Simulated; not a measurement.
# The stack of 2H-WSSe under 1T-GeBr2, shifted by a third of the diagonal between two gates, part 2 of 3

Aim: screening and gap of the neutral stack of 2H-WSSe under 1T-GeBr2, shifted by a third of the diagonal between oppositely charged gates.

Plane-wave DFT, PBE-D3(BJ), built-in PAW (the session's first sound run).

So far. Step 2 (Relaxing the slab): The lattice constant a goes from 3.269 to 3.433 Å.

### 3. Gated layer, displacement field 0

The slab is cut off from its images along the normal. Two sheets of opposite charge stand for the gates, so the stack stays neutral in a displacement field; barriers ahead of the sheets keep electrons from leaking to them. The uncharged case sets the zero.

The cell differs from the one that the last finished run ended in (c 50.008 → 49.516 Å).

Input file input.yaml:

```yaml
crystal:
  lattice:
    - [3.4327804723, 0.0, 0.0]
    - [-1.7163902362, 2.9728750947, 0.0]
    - [0.0, 0.0, 49.5162379003]
  atoms:
    - { symbol: Se, position: [0.3333333333, 0.6666666667, 0.3988590579] }
    - { symbol: W, position: [0.0, 0.0, 0.4321099722] }
    - { symbol: S, position: [0.3333333333, 0.6666666667, 0.4617926145] }
    - { symbol: Br, position: [0.0, 0.0, 0.524498917] }
    - { symbol: Ge, position: [0.3333333333, 0.6666666667, 0.5627940747] }
    - { symbol: Br, position: [0.6666666667, 0.3333333333, 0.6011409421] }
  periodic: [true, true, false]
  symmetry: { detect: true }
kpoints:
  mp_grid: { grid: [24, 24, 1] }
  band_path:
    path: [[0, 0, 0], [0.5, 0, 0], [0.33333333, 0.33333333, 0], [0, 0, 0]]
    npoints: 16
hamiltonian:
  xc: pbe
  dispersion: d3bj
scf:
  occupations: { method: fermi_dirac, width: 0.02585 }
  convergence: { dr2_threshold: 1.0e-10 }
output:
  forces: true
  eigenvalues: true
  dos: { projected: true, e_range: [-3, 3], de: 0.01 }
  write_potential: true
  write_density: true
  volumetric_format: npy
  elf: true
external_charges:
  - { charge: 0, barrier: 10, axis: 3, height: 34.266, sigma: 0.25 }
  - { charge: 0, barrier: 10, axis: 3, height: 15.25, sigma: 0.25 }
```

Command:

```
$ dft run input.yaml --threads 4 --pin off --max-ram 6144MiB --backend cpu --events-out ev --progress --plain --runs-dir out
```

Numbers of over 12 decimals in the logs are rounded to 6 here.

What it wrote:

```text
[...]
Crystal: 6 atoms, lattice volume = 505.324 Å³
Basis set: ecut = 420 eV, 9825 PW (Γ), exchange–correlation on 48×48×720 points (8 copies of the dense FFT grid, shifted against one another)
Bands: 39, of which v1, the nominal top of the filled ones, is band 32 counted from 1 (31 counted from 0)
Symmetry: 6 space group operations
[...]
k-points: 61 of 576 (time reversal used)
[...]
SCF iter   1: F=—  HF=-26621.683511 eV  |F-HF|=—  |Δ(HF+E_count)|=         —  Δρ=1.88e-3  dr2=6.21e-2  ethr=1.77e-3  ⟨swp⟩=20.6  Hψ=18564  notcnv=0
[...]
SCF iter  14: F=-26621.687550 eV  HF=-26621.687550 eV  |F-HF|=5.60e-10  |Δ(HF+E_count)|=  5.97e-10  Δρ=4.37e-8  dr2=3.43e-11  ethr=1.00e-12  ⟨swp⟩=8.9  Hψ=14965  notcnv=0
SCF 1 converged in 14 iterations: F = -26621.687550 eV  dr2 = 3.43e-11
[...]
NSCF: frozen V_eff on 49 k-points
SCF converged after 14 iterations
Free energy (F): -26621.687550 eV
[...]
Internal energy: -26621.687544 eV  (E = F + TS)
E sigma→0 (E₀):  -26621.687547 eV
Entropy (-TS):   -0.000006 eV (-0.001 meV/atom)
Fermi energy:    -4.709724 eV
[...]
--- Forces (eV/Å), atoms and charges each counted from 1 ---
  atom   1  Se    -0.00000000    -0.00000000    -0.00146824
  atom   2  W      0.00000000     0.00000000    -0.00153424
  atom   3  S      0.00000000    -0.00000000     0.00305315
  atom   4  Br     0.00000000     0.00000000    -0.00032546
  atom   5  Ge    -0.00000000    -0.00000000     0.00045733
  atom   6  Br     0.00000000    -0.00000000    -0.00004955
  external charge   1     0.00000000     0.00000000     0.00027544
  external charge   2     0.00000000     0.00000000    -0.00040853
  max |Σ_I F_I| component, the external charges' with the atoms': 8.98e-8 eV/Å
--- Band table (eV; the first three rows and the last of 61) ---
  k-point 0: bands = [... 28 lower, -6.0459, -6.0459, -5.7962, -4.8840, -3.0362, -3.0362, -2.7117, -2.7117, ... 3 higher]
  k-point 1: bands = [... 28 lower, -6.1729, -6.0487, -5.6699, -4.9117, -3.0754, -2.9907, -2.7686, -2.7389, ... 3 higher]
  k-point 2: bands = [... 28 lower, -6.3110, -6.0775, -5.5331, -5.0031, -3.1791, -2.8735, -2.8694, -2.8044, ... 3 higher]
  k-point 60: bands = [... 28 lower, -8.1364, -7.4956, -6.5871, -5.6808, -4.5449, -3.0678, -3.0304, -2.2493, ... 3 higher]
```

Run time: 70 s. Hardware: 4 threads of Arm Neoverse V2, shared host; peak memory 1.5 GiB; 4.6 min of CPU time.

This step gave:

| Item | Value |
| --- | --- |
| gap along the path | 0.3391 eV |
| smallest direct gap along the path | 1.136 eV |
| gap, the smaller of path and mesh | 0.3391 eV |
| potential beyond the upper barrier and gate, less the barrier, from the Fermi level | 4.999 eV |

Running mean over a fixed 2.6 Å (it still follows the layers) of the planar mean; beyond a gate it holds the 10 eV model barrier. The electron's electrostatic potential energy less the Fermi level by z:

```csv
z (Å),electron's electrostatic potential energy less the Fermi level (eV)
4,14.4
5,14.4
6,14.4
7,14.4
8,14.4
9,14.4
10,14.4
11,14.4
12,14.4
13,14.4
14,13.9
15,10.4
16,6.55
17,4.35
18,2.88
19,-0.691
20,-5.93
21,-9.62
22,-10.0
23,-4.30
24,0.251
25,-1.65
26,-4.60
27,-7.19
28,-5.01
29,-7.15
30,-3.77
31,0.366
32,4.66
33,5.45
34,8.98
35,12.8
36,15.0
37,15.0
38,15.0
39,15.0
40,15.0
41,15.0
42,15.0
43,15.0
44,15.0
45,15.0
```

The density of states has structure finer than the step of the table below, so its rows give means over 0.2 eV, whole bins alone (the curve runs from -3 to 2.16 eV). Peaks (eV: height): -2.50: 8.70, -1.93: 6.71, -1.59: 9.29, 1.15: 11.6, 1.35: 15.3, 1.42: 11.8, 1.71: 18.0.

Table of density of states by energy, zero at the Fermi level of the run, which the smearing sets inside the gap; means over each step:

```csv
energy (eV),density of states (states/eV a cell)
-2.8,4.19
-2.6,5.03
-2.4,5.38
-2.2,4.41
-2.0,4.77
-1.8,4.59
-1.6,6.02
-1.4,4.50
-1.2,2.56
-1.0,1.85
-0.8,1.87
-0.6,0.896
-0.4,0.473
-0.2,0.260
0.0,0
0.2,0.164
0.4,0.364
0.6,0.491
0.8,0.710
1.0,2.04
1.2,5.31
1.4,8.78
1.6,6.20
1.8,5.97
2.0,2.28
```

Projected DOS per atom over height of the atomic layer and energy from the Fermi level. Layers: Se W S Br Ge Br from below.

Ten even steps from '_' (0.00 states/eV) to '@' (3.52 states/eV), each cell a mean:
```
__::____..__
..++::..--..
..++....==..
--@@....::..
..@@..______
__::________
__..________
____________
____________
____________
____________
____________
______..__..
__..__..__..
__==__..__..
__**..::__::
__--__==..==
::....--__--
::__..--__--
==..--::__::
--::::::__::
--::..::__::
```
Columns: height of the atomic layer (Å) from 19.8 to 29.8 (not evenly spaced); rows upwards: energy from the Fermi level (eV) from -2.98 to 2.12.

Electronic bands along the path, in eV, zero at the Fermi level of the run, which the smearing sets inside the gap:

```csv
point,band 29,band 30,band 31,band 32,band 33,band 34,band 35,band 36
Γ,-1.34,-1.34,-1.09,-0.17,1.67,1.67,2.00,2.00
halfway,-2.13,-1.75,-1.37,-0.97,1.32,1.37,1.69,2.21
M,-2.38,-2.16,-2.15,-1.55,1.11,1.28,1.40,2.75
halfway,-3.09,-2.56,-1.75,-1.28,0.76,1.44,1.88,2.28
K,-3.43,-2.79,-1.88,-0.97,0.16,1.64,1.68,2.46
halfway,-2.45,-2.01,-1.47,-0.86,1.07,1.42,1.73,2.20
Γ,-1.34,-1.34,-1.09,-0.17,1.67,1.67,2.00,2.00
```

ELF in the ca plane at fractional y = 0.667, with atoms of Se and S and Ge within 0.2 Å of it. It is the smooth field of the valence electrons, not physical close to the nuclei.

Ten even steps from '0' (0.00) to '9' (0.92), each cell a mean:
```
12333112212321001689985211136898863100000000
01122123211110002689985211136899864100000000
45565322235553101578874233335788752100000000
88887632368888610245543344433455421000000000
98667632587689940011113421342111000000000000
97325632573059960000013300142000000000000000
98436632575269950000013310242100000000000000
98878632478899820023322443432233210000000000
67777421257876300367753344334677641000000000
```
Columns run along c (16.0 Å, from fractional 0.38 to 0.71 of the cell), rows up along a (3.4 Å). Atoms in or near the plane, at fractional coordinates: Se at (0.40, 0.33), S at (0.46, 0.33), Ge at (0.56, 0.33).

Electrostatic potential energy in the ca plane at fractional y = 0.667, with atoms of Se and S and Ge within 0.2 Å of it. With pseudopotentials it is smooth inside the atoms' cores, unlike the true potential.

Values in eV, 5 rows by 16 columns, each cell a mean:
```
 10  10   8   0   0   0  -2  -4 -13 -13  -3  -1  -2  -8  -4  -4
 10  10   8   0   0  -1  -3  -9 -10 -10  -7  -2  -1  -6  -5 -10
 10  10   8   0   0  -1 -13 -21 -11 -13 -35  -8   0  -2 -15 -36
 10  10   8   0   0  -1 -14 -17 -13 -16 -38 -12   0  -2 -19 -39
 10  10   8   0   0  -1  -7 -17  -9  -9 -17  -3  -1  -4  -8 -19
```
Columns run along c (16.0 Å, from fractional 0.25 to 0.58 of the cell; values clipped at the 3rd and 97th percentile), rows up along a (3.4 Å). Atoms in or near the plane, at fractional coordinates: Se at (0.40, 0.33), S at (0.46, 0.33), Ge at (0.56, 0.33).

Valence density in the ca plane at fractional y = 0.667, with atoms of Se and S and Ge within 0.2 Å of it. It is the smooth field of the valence electrons, not physical close to the nuclei.

Ten steps, logarithmic in the rise over the least value, from '0' (0 e/Å³) to '9' (38 e/Å³), each cell a mean:
```
00001111110000000011111000001111100000000000
00000112110000000011111000001111100000000000
00111111111100000011110000001111000000000000
11222111112221000000000112110000000000000000
13663111122222100000001256410000000000000000
26995211122122100000001389720000000000000000
25884211122222100000001378620000000000000000
12332111122221000000001133210000000000000000
01111111111110000001110011101111000000000000
```
Columns run along c (16.0 Å, from fractional 0.38 to 0.71 of the cell), rows up along a (3.4 Å). Atoms in or near the plane, at fractional coordinates: Se at (0.40, 0.33), S at (0.46, 0.33), Ge at (0.56, 0.33).

The gap, the smaller of path and mesh, is 0.339 eV.

### 4. Gated layer, displacement field 1.81 V/nm

input.yaml, as its differences from that of step 3:

```diff
@@ -28,3 +28,2 @@
   eigenvalues: true
-  dos: { projected: true, e_range: [-3, 3], de: 0.01 }
   write_potential: true
@@ -32,5 +31,6 @@
   volumetric_format: npy
-  elf: true
 external_charges:
   - { charge: 0, barrier: 10, axis: 3, height: 34.266, sigma: 0.25 }
+  - { charge: -0.010205, axis: 3, height: 35.766, sigma: 0.5 }
   - { charge: 0, barrier: 10, axis: 3, height: 15.25, sigma: 0.25 }
+  - { charge: 0.010205, axis: 3, height: 13.75, sigma: 0.5 }
```

What it wrote:

```text
[...]
Crystal: 6 atoms, lattice volume = 505.324 Å³
Basis set: ecut = 420 eV, 9825 PW (Γ), exchange–correlation on 48×48×720 points (8 copies of the dense FFT grid, shifted against one another)
Bands: 39, of which v1, the nominal top of the filled ones, is band 32 counted from 1 (31 counted from 0)
Symmetry: 6 space group operations
[...]
k-points: 61 of 576 (time reversal used)
[...]
SCF iter   1: F=—  HF=-26622.182338 eV  |F-HF|=—  |Δ(HF+E_count)|=         —  Δρ=1.67e-2  dr2=2.22e0  ethr=3.10e-3  ⟨swp⟩=20.8  Hψ=18665  notcnv=0
[...]
SCF iter  17: F=-26621.672022 eV  HF=-26621.672022 eV  |F-HF|=3.64e-11  |Δ(HF+E_count)|=  1.38e-10  Δρ=4.54e-8  dr2=1.37e-11  ethr=1.00e-12  ⟨swp⟩=23.5  Hψ=20870  notcnv=0
SCF 1 converged in 17 iterations: F = -26621.672022 eV  dr2 = 1.37e-11
[...]
SCF converged after 17 iterations
Free energy (F): -26621.672022 eV
[...]
Internal energy: -26621.672006 eV  (E = F + TS)
E sigma→0 (E₀):  -26621.672014 eV
Entropy (-TS):   -0.000016 eV (-0.003 meV/atom)
Fermi energy:    -4.787909 eV
[...]
--- Forces (eV/Å), atoms and charges each counted from 1 ---
  atom   1  Se     0.00000000    -0.00000000     0.00549261
  atom   2  W      0.00000000     0.00000000    -0.01432617
  atom   3  S      0.00000000    -0.00000000     0.01012671
  atom   4  Br     0.00000000     0.00000000    -0.03483453
  atom   5  Ge    -0.00000000    -0.00000000     0.06928411
  atom   6  Br    -0.00000000    -0.00000000    -0.03545274
  external charge   1     0.00000000     0.00000000     0.00021984
  external charge   2     0.00000000     0.00000000    -0.00092331
  external charge   3     0.00000000     0.00000000    -0.00050942
  external charge   4     0.00000000     0.00000000     0.00092324
  max |Σ_I F_I| component, the external charges' with the atoms': 3.32e-7 eV/Å
--- Band table (eV; the first three rows and the last of 61) ---
  k-point 0: bands = [... 28 lower, -5.9464, -5.9464, -5.7630, -4.9389, -3.1445, -3.1445, -2.8232, -2.8232, ... 3 higher]
  k-point 1: bands = [... 28 lower, -6.0807, -5.9515, -5.6330, -4.9602, -3.1856, -3.0987, -2.8783, -2.8506, ... 3 higher]
  k-point 2: bands = [... 28 lower, -6.2241, -5.9824, -5.5161, -5.0302, -3.2956, -2.9797, -2.9730, -2.9178, ... 3 higher]
  k-point 60: bands = [... 28 lower, -8.0924, -7.5945, -6.5066, -5.7908, -4.6530, -2.9859, -2.9425, -2.3578, ... 3 higher]
```

Elapsed: 70 s, on 4 threads; peak memory 1.4 GiB; 4.6 min of CPU time.

Numbers from this step:

* gap along the path: 0.2858 eV
* smallest direct gap along the path: 1.138 eV
* gap, the smaller of path and mesh: 0.2858 eV
* potential beyond the upper barrier and gate, less the barrier, from the Fermi level: 6.073 eV

Electronic bands along the path, in eV, zero at the Fermi level of the run, which the smearing sets inside the gap:

```csv
point,band 29,band 30,band 31,band 32,band 33,band 34,band 35,band 36
Γ,-1.16,-1.16,-0.98,-0.15,1.64,1.64,1.96,1.96
halfway,-2.13,-1.58,-1.39,-0.80,1.28,1.33,1.76,2.29
M,-2.41,-2.00,-2.00,-1.57,1.08,1.36,1.46,2.74
halfway,-2.92,-2.59,-1.60,-1.30,0.73,1.59,1.86,2.43
K,-3.30,-2.81,-1.72,-1.00,0.13,1.80,1.85,2.43
halfway,-2.29,-2.04,-1.49,-0.69,1.03,1.38,1.75,2.35
Γ,-1.16,-1.16,-0.98,-0.15,1.64,1.64,1.96,1.96
```

Force by atom:

```csv
atom,x (eV/Å),y (eV/Å),z (eV/Å),size
Se1,0.0000,0.0000,0.0055,0.0055
W2,0.0000,0.0000,-0.0143,0.0143
S3,0.0000,0.0000,0.0101,0.0101
Br4,0.0000,0.0000,-0.0348,0.0348
Ge5,0.0000,0.0000,0.0693,0.0693
Br6,0.0000,0.0000,-0.0355,0.0355
```

The gap, the smaller of path and mesh, is 0.286 eV.

### 5. Gated layer, displacement field -1.81 V/nm

input.yaml, as its differences from that of step 4:

```diff
@@ -33,4 +33,4 @@
   - { charge: 0, barrier: 10, axis: 3, height: 34.266, sigma: 0.25 }
-  - { charge: -0.010205, axis: 3, height: 35.766, sigma: 0.5 }
+  - { charge: 0.010205, axis: 3, height: 35.766, sigma: 0.5 }
   - { charge: 0, barrier: 10, axis: 3, height: 15.25, sigma: 0.25 }
-  - { charge: 0.010205, axis: 3, height: 13.75, sigma: 0.5 }
+  - { charge: -0.010205, axis: 3, height: 13.75, sigma: 0.5 }
```

What it wrote:

```text
[...]
Crystal: 6 atoms, lattice volume = 505.324 Å³
Basis set: ecut = 420 eV, 9825 PW (Γ), exchange–correlation on 48×48×720 points (8 copies of the dense FFT grid, shifted against one another)
Bands: 39, of which v1, the nominal top of the filled ones, is band 32 counted from 1 (31 counted from 0)
Symmetry: 6 space group operations
[...]
k-points: 61 of 576 (time reversal used)
[...]
--- Band table (eV; the first three rows and the last of 61) ---
  k-point 0: bands = [... 28 lower, -6.1465, -6.1465, -5.8412, -4.8201, -2.9312, -2.9312, -2.6023, -2.6023, ... 3 higher]
  k-point 1: bands = [... 28 lower, -6.2662, -6.1482, -5.7220, -4.8509, -2.9687, -2.8860, -2.6615, -2.6293, ... 3 higher]
  k-point 2: bands = [... 28 lower, -6.4059, -6.1760, -5.5784, -4.9527, -3.0665, -2.7719, -2.7684, -2.6917, ... 3 higher]
  k-point 60: bands = [... 28 lower, -8.1537, -7.4040, -6.6675, -5.5735, -4.4396, -3.1594, -3.1239, -2.1448, ... 3 higher]
[key lines of the parts left out:]
SCF converged after 18 iterations
Free energy (F): -26621.683779 eV
Fermi energy:    -4.626424 eV
```

The job ended after 73 s (4 threads; peak memory 1.4 GiB).

The electronic bands at the labelled points (eV, zero at the Fermi level of the run, which the smearing sets inside the gap):

```csv
point,band 29,band 30,band 31,band 32,band 33,band 34,band 35,band 36
Γ,-1.52,-1.52,-1.21,-0.19,1.70,1.70,2.02,2.02
halfway,-2.10,-1.93,-1.36,-1.14,1.34,1.39,1.59,2.16
M,-2.39,-2.30,-2.29,-1.54,1.11,1.13,1.42,2.57
halfway,-3.26,-2.55,-1.91,-1.27,0.79,1.27,1.89,2.11
K,-3.53,-2.78,-2.04,-0.95,0.19,1.47,1.50,2.48
halfway,-2.62,-1.99,-1.46,-1.03,1.10,1.45,1.69,2.07
Γ,-1.52,-1.52,-1.21,-0.19,1.70,1.70,2.02,2.02
```

The gap, the smaller of path and mesh, is 0.381 eV.

### 6. Gated layer, displacement field 3.62 V/nm

input.yaml, as its differences from that of step 5:

```diff
@@ -33,4 +33,4 @@
   - { charge: 0, barrier: 10, axis: 3, height: 34.266, sigma: 0.25 }
-  - { charge: 0.010205, axis: 3, height: 35.766, sigma: 0.5 }
+  - { charge: -0.02041, axis: 3, height: 35.766, sigma: 0.5 }
   - { charge: 0, barrier: 10, axis: 3, height: 15.25, sigma: 0.25 }
-  - { charge: -0.010205, axis: 3, height: 13.75, sigma: 0.5 }
+  - { charge: 0.02041, axis: 3, height: 13.75, sigma: 0.5 }
```

What it wrote:

```text
[...]
Crystal: 6 atoms, lattice volume = 505.324 Å³
Basis set: ecut = 420 eV, 9825 PW (Γ), exchange–correlation on 48×48×720 points (8 copies of the dense FFT grid, shifted against one another)
Bands: 39, of which v1, the nominal top of the filled ones, is band 32 counted from 1 (31 counted from 0)
Symmetry: 6 space group operations
[...]
k-points: 61 of 576 (time reversal used)
[...]
--- Band table (eV; the first three rows and the last of 61) ---
  k-point 0: bands = [... 28 lower, -5.8513, -5.8513, -5.7475, -4.9803, -3.2545, -3.2545, -2.9353, -2.9353, ... 3 higher]
  k-point 1: bands = [... 28 lower, -5.9929, -5.8588, -5.6175, -4.9910, -3.2979, -3.2087, -2.9889, -2.9627, ... 3 higher]
  k-point 2: bands = [... 28 lower, -6.1465, -5.8925, -5.5331, -5.0288, -3.4144, -3.0897, -3.0778, -3.0299, ... 3 higher]
  k-point 60: bands = [... 28 lower, -8.0377, -7.6973, -6.4299, -5.9019, -4.7623, -2.9184, -2.8616, -2.4684, ... 3 higher]
[key lines of the parts left out:]
SCF converged after 18 iterations
Free energy (F): -26621.637251 eV
Fermi energy:    -4.854608 eV
```

Elapsed: 76 s, on 4 threads; peak memory 1.4 GiB; 5 min of CPU time.

The gap, the smaller of path and mesh, is 0.218 eV.

### 7. Gated layer, displacement field -3.62 V/nm

input.yaml, as its differences from that of step 6:

```diff
@@ -28,2 +28,3 @@
   eigenvalues: true
+  dos: { projected: true, e_range: [-3, 3], de: 0.01 }
   write_potential: true
@@ -31,6 +32,7 @@
   volumetric_format: npy
+  elf: true
 external_charges:
   - { charge: 0, barrier: 10, axis: 3, height: 34.266, sigma: 0.25 }
-  - { charge: -0.02041, axis: 3, height: 35.766, sigma: 0.5 }
+  - { charge: 0.02041, axis: 3, height: 35.766, sigma: 0.5 }
   - { charge: 0, barrier: 10, axis: 3, height: 15.25, sigma: 0.25 }
-  - { charge: 0.02041, axis: 3, height: 13.75, sigma: 0.5 }
+  - { charge: -0.02041, axis: 3, height: 13.75, sigma: 0.5 }
```

What it wrote:

```text
[...]
Crystal: 6 atoms, lattice volume = 505.324 Å³
Basis set: ecut = 420 eV, 9825 PW (Γ), exchange–correlation on 48×48×720 points (8 copies of the dense FFT grid, shifted against one another)
Bands: 39, of which v1, the nominal top of the filled ones, is band 32 counted from 1 (31 counted from 0)
Symmetry: 6 space group operations
[...]
k-points: 61 of 576 (time reversal used)
[...]
--- Band table (eV; the first three rows and the last of 61) ---
  k-point 0: bands = [... 28 lower, -6.2464, -6.2464, -5.8917, -4.7511, -2.8303, -2.8303, -2.4959, -2.4959, ... 3 higher]
  k-point 1: bands = [... 28 lower, -6.3563, -6.2486, -5.7827, -4.7832, -2.8664, -2.7855, -2.5580, -2.5225, ... 3 higher]
  k-point 2: bands = [... 28 lower, -6.4968, -6.2769, -5.6411, -4.8885, -2.9586, -2.6751, -2.6710, -2.5813, ... 3 higher]
  k-point 60: bands = [... 28 lower, -8.1325, -7.3254, -6.7425, -5.4697, -4.3380, -3.2581, -3.2220, -2.0461, ... 3 higher]
[key lines of the parts left out:]
SCF converged after 17 iterations
Free energy (F): -26621.660684 eV
Fermi energy:    -4.541594 eV
```

It took 73 s on 4 threads; peak memory 1.5 GiB.

The density of states has structure finer than the step of the table below, so its rows give means over 0.2 eV, whole bins alone (the curve runs from -3 to 2.2 eV). Peaks (eV: height): -2.50: 7.89, -2.07: 7.98, -1.93: 8.21, -1.45: 7.29, -1.02: 5.78, 1.15: 13.5, 1.51: 19.2.

Density of states against energy, zero at the Fermi level of the run, which the smearing sets inside the gap; means over each step:

```csv
energy (eV),density of states (states/eV a cell)
-2.8,4.33
-2.6,5.44
-2.4,5.57
-2.2,5.06
-2.0,6.21
-1.8,3.31
-1.6,3.32
-1.4,4.47
-1.2,2.92
-1.0,2.24
-0.8,0.402
-0.6,0.355
-0.4,0.348
-0.2,0.150
0.0,0
0.2,0.103
0.4,0.339
0.6,0.459
0.8,0.671
1.0,3.51
1.2,8.50
1.4,6.82
1.6,6.93
1.8,3.29
2.0,3.51
```

The gap, the smaller of path and mesh, is 0.413 eV.

(Part 2 of 3 ends here.)

[Logs are printed without paths, hosts, clocks, repeated set-up lines and the standing remarks that a program may print on its own settings, such as how far it seeks lower states.]

[Hosts, paths, dates, database ids (printed as entryN), source tags and the programs' standing remarks are cut or masked in the printed files.]

[Maps of the electrostatic potential energy from the program leave out the sawtooth potential of an applied field or a dipole correction, so their vacuum need not be flat; planar profiles and work functions include it.]

[The density of states shown here was stored with 400 of the rows of the run's finer table, so its peaks can read low, often by over a quarter, or be missed, and its means over a window can be off by a tenth or more.]
